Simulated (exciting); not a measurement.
# Tl L₃-edge absorption of TlIO3, all-electron BSE

Aim: the Tl L₃ absorption edge of TlIO3 with the electron–hole interaction treated explicitly, and what each term of the kernel does.

Main program and level: exciting sodium; X-ray absorption, core-level Bethe-Salpeter equation, exchange and statically screened direct term, Tamm-Dancoff, all-electron LAPW+lo LDA.

### Step 1. The structure

It takes space group R3m (No. 160, trigonal). The conventional cell has a = 6.302 Å, b = 6.302 Å, c = 7.966 Å, α = 90.00°, β = 90.00°, γ = 120.00°. Nearest to Tl lie 3 O at 2.94 Å. Nearest to I lie 3 O at 1.82 Å. O has 1 I at 1.82 Å nearest. Farther neighbours and most contacts between anions are not listed.

Structure file:

```xyz
5
Lattice="3.1508 1.8191 2.6554 -3.1508 1.8191 2.6554 0.0000 -3.6382 2.6554" Properties=species:S:1:pos:R:3 pbc="T T T"
Tl    0.0000    0.0000    0.0697
I     0.0000    0.0000    3.9980
O     0.0000   -1.6059    4.8517
O    -1.3907    0.8029    4.8517
O     1.3907    0.8029    4.8517
```

Differences between curves are given as r.m.s. difference over r.m.s. height.

### Step 2. The self-consistent potential

The species files are the program's own, with muffin-tin radii set in the input.

input.xml

```
<input>
  <title>TlIO3</title>
  <structure speciespath="." autormt="false" epslat="1.0e-5">
    <crystal>
      <basevect>5.9541350516 3.4376214748 5.0180422174</basevect>
      <basevect>-5.9541350516 3.4376214748 5.0180422174</basevect>
      <basevect>0.0000000000 -6.8752429496 5.0180422174</basevect>
    </crystal>
    <species speciesfile="Tl.xml" rmt="2.032">
      <atom coord="0.0087508500 0.0087508500 0.0087508500"/>
    </species>
    <species speciesfile="I.xml" rmt="1.933">
      <atom coord="0.5018673300 0.5018673300 0.5018673300"/>
    </species>
    <species speciesfile="O.xml" rmt="1.401">
      <atom coord="0.4618970900 0.4618970900 0.9032876500"/>
      <atom coord="0.4618970900 0.9032876500 0.4618970900"/>
      <atom coord="0.9032876500 0.4618970900 0.4618970900"/>
    </species>
  </structure>
  <groundstate do="fromscratch" xctype="LDA_PW" ngridk="3 3 3" rgkmax="7" gmaxvr="14" nempty="8" swidth="0.001" maxscl="100" epsengy="1e-5"/>
</input>
```

On the command line:

```console
$ OMP_NUM_THREADS=1 mpirun -n 4 exciting
```

The program printed:

```text
EXCITING SODIUM started
********************************************************************************
* Ground-state run starting from atomic densities                              *
********************************************************************************
+ Starting initialization                                                      +
 Lattice vectors (cartesian) :
      5.9541350516      3.4376214748      5.0180422174
     -5.9541350516      3.4376214748      5.0180422174
      0.0000000000     -6.8752429496      5.0180422174
 Reciprocal lattice vectors (cartesian) :
      0.5276320786      0.3046285226      0.4173729538
     -0.5276320786      0.3046285226      0.4173729538
      0.0000000000     -0.6092570452      0.4173729538
 Unit cell volume                           :     616.2576109193
 Brillouin zone volume                      :       0.4025105882
 Species :    1 (Tl)
     parameters loaded from                 :    Tl.xml
     name                                   :    thallium
     nuclear charge                         :     -81.00000000
     electronic charge                      :      81.00000000
     atomic mass                            :  372567.96410000
     muffin-tin radius                      :       2.03200000
     # of radial points in muffin-tin       :     600
     atomic positions (lattice) :
       1 :   0.00000000  0.00000000  0.00000000
 Species :    2 (I)
     parameters loaded from                 :    I.xml
     name                                   :    iodine
     nuclear charge                         :     -53.00000000
     electronic charge                      :      53.00000000
     atomic mass                            :  231332.69700000
     muffin-tin radius                      :       1.93300000
     # of radial points in muffin-tin       :     400
     atomic positions (lattice) :
       1 :   0.49311648  0.49311648  0.49311648
 Species :    3 (O)
     parameters loaded from                 :    O.xml
     name                                   :    oxygen
     nuclear charge                         :      -8.00000000
     electronic charge                      :       8.00000000
     atomic mass                            :   29165.12203000
     muffin-tin radius                      :       1.40100000
     # of radial points in muffin-tin       :     250
     atomic positions (lattice) :
       1 :   0.45314624  0.45314624  0.89453680
       2 :   0.45314624  0.89453680  0.45314624
       3 :   0.89453680  0.45314624  0.45314624
 Total number of atoms per unit cell        :       5
 Spin treatment                             :    spin-unpolarised
 Number of Bravais lattice symmetries       :      12
 Number of crystal symmetries               :       6
 k-point grid                               :       3    3    3
 Total number of k-points                   :      10
 k-point set is reduced with crystal symmetries
 R^MT_min * |G+k|_max (rgkmax)              :       7.00000000
 Species with R^MT_min                      :       3 (O)
 Maximum |G+k| for APW functions            :       4.99643112
 Maximum |G| for potential and density      :      14.00000000
 G-vector grid sizes                        :      40    40    40
 Total number of G-vectors                  :   28499
 Maximum angular momentum used for
     APW functions                          :       8
     computing H and O matrix elements      :       8
     potential and density                  :       8
     inner part of muffin-tin               :       2
 Total nuclear charge                       :    -158.00000000
 Total electronic charge                    :     158.00000000
 Total core charge                          :     104.00000000
 Total valence charge                       :      54.00000000
 Number of empty states                     :       8
 Total number of valence states             :      36
 Maximum Hamiltonian size                   :    1364
 Maximum number of plane-waves              :    1321
 Total number of local-orbitals             :      43
 Exchange-correlation type                  :       3
     Perdew-Wang, Phys. Rev. B 45, 13244 (1992)
 Smearing scheme                            :    Gaussian
 Smearing width                             :       0.00100000
 Using multisecant Broyden potential mixing
+ Ending initialization                                                        +
********************************************************************************
* Groundstate module started                                                   *
********************************************************************************
 Output level for this task is set to normal
+ Self-consistent loop started                                                 +
 Density and potential initialised from atomic data
+ SCF iteration number :    1                                                  +
 Total energy                               :    -27595.16454941
 _______________________________________________________________
 Fermi energy                               :         0.18181200
 Kinetic energy                             :     31273.33958674
 Coulomb energy                             :    -58297.02293301
 Exchange energy                            :      -556.14684776
 Correlation energy                         :       -15.33435539
 DOS at Fermi energy (states/Ha/cell)       :         0.00000000
 Electron charges :
     core                                   :       104.00000000
     core leakage                           :         0.01400404
     valence                                :        54.00000000
     interstitial                           :        11.68908628
     charge in muffin-tin spheres :
                  atom     1    Tl          :        77.34066019
                  atom     2     I          :        47.89067359
                  atom     3     O          :         7.02652665
                  atom     4     O          :         7.02652665
                  atom     5     O          :         7.02652665
     total charge in muffin-tins            :       146.31091372
     total charge                           :       158.00000000
 Estimated fundamental gap                  :         0.18848721
        valence-band maximum at    5      0.6667  0.3333  0.0000
     conduction-band minimum at    7      0.3333  0.3333  0.3333
[... further iterations ...]
| Convergence targets achieved. Performing final SCF iteration                 +
 Total energy                               :    -27615.17089427
 _______________________________________________________________
 Fermi energy                               :         0.19934241
 Kinetic energy                             :     31255.42466118
 Coulomb energy                             :    -58299.75105262
 Exchange energy                            :      -555.54117050
 Correlation energy                         :       -15.30333234
 DOS at Fermi energy (states/Ha/cell)       :         0.00000000
 Electron charges :
     core                                   :       104.00000000
     core leakage                           :         0.01368239
     valence                                :        54.00000000
     interstitial                           :        12.76015353
     charge in muffin-tin spheres :
                  atom     1    Tl          :        77.44626707
                  atom     2     I          :        48.38736173
                  atom     3     O          :         6.46873922
                  atom     4     O          :         6.46873922
                  atom     5     O          :         6.46873922
     total charge in muffin-tins            :       145.23984647
     total charge                           :       158.00000000
 Estimated fundamental gap                  :         0.14702638
        valence-band maximum at    4      0.3333  0.3333  0.0000
     conduction-band minimum at    7      0.3333  0.3333  0.3333
+ Self-consistent loop stopped                                                 +
 STATE.OUT is written
********************************************************************************
* Groundstate module stopped                                                   *
********************************************************************************
 Total time spent (seconds)                 :       318.63
| EXCITING SODIUM stopped                                                      =
```

Elapsed: 5.4 min, on 4 MPI ranks of Intel Xeon at 2.50GHz (Skylake/Cascade Lake), shared host.

The mesh shows a gap of 4.00 eV. Core levels (Dirac, from the valence top):

```tsv
atom	level	energy (eV)
Tl	3s1/2	-3620.4
Tl	3p1/2	-3346.6
Tl	3p3/2	-2887.8
Tl	3d3/2	-2435.1
Tl	3d5/2	-2337.0
Tl	4s1/2	-802.1
Tl	4p1/2	-684.2
Tl	4p3/2	-572.4
Tl	4d3/2	-379.8
Tl	4d5/2	-359.0
Tl	4f5/2	-110.0
Tl	4f7/2	-105.4
Tl	5s1/2	-124.1
```

### Step 3. A richer basis for the empty states

Each species file gets more local orbitals, built from u and its energy derivative at 0.15 Ha and u at 0.9 Ha.

input.xml is that of step 2.

SPECIES.xml, added lines

```
<lo l="L">  <!-- L = 0, 1, 2, and 3 from Cs on -->
  <wf matchingOrder="0" trialEnergy="0.1500" searchE="false"/>
  <wf matchingOrder="1" trialEnergy="0.1500" searchE="false"/>
  <wf matchingOrder="0" trialEnergy="0.9000" searchE="false"/>
</lo>
```

On the command line:

```console
$ OMP_NUM_THREADS=1 mpirun -n 4 exciting
```

The program printed:

```text
EXCITING SODIUM started
********************************************************************************
* Ground-state run starting from atomic densities                              *
********************************************************************************
+ Starting initialization                                                      +
[... lattice and species ...]
 Spin treatment                             :    spin-unpolarised
 Number of Bravais lattice symmetries       :      12
[...]
valence-band maximum at    6      0.6667  0.6667  0.0000
     conduction-band minimum at   10      0.6667  0.6667  0.6667
+ Self-consistent loop stopped                                                 +
 STATE.OUT is written
********************************************************************************
* Groundstate module stopped                                                   *
********************************************************************************
 Total time spent (seconds)                 :       422.80
| EXCITING SODIUM stopped                                                      =
[key lines of the parts left out:]
Total energy                               :    -27615.17321893
Fermi energy                               :         0.19963768
```

It took 7.1 min on 4 MPI ranks.

Against the first ground state the total energy moves by -13 meV an atom and the gap by 0.00 eV.

(Continued in part 2 of 2.)

[Banner, clock and machine lines of the logs are left out without a mark of their own.]

[Logs are printed without paths, hosts, clocks, repeated set-up lines and the standing remarks that a program may print on its own settings, such as how far it seeks lower states.]

[Hosts, paths, dates, database ids (printed as entryN), source tags and the programs' standing remarks are cut or masked in the printed files.]
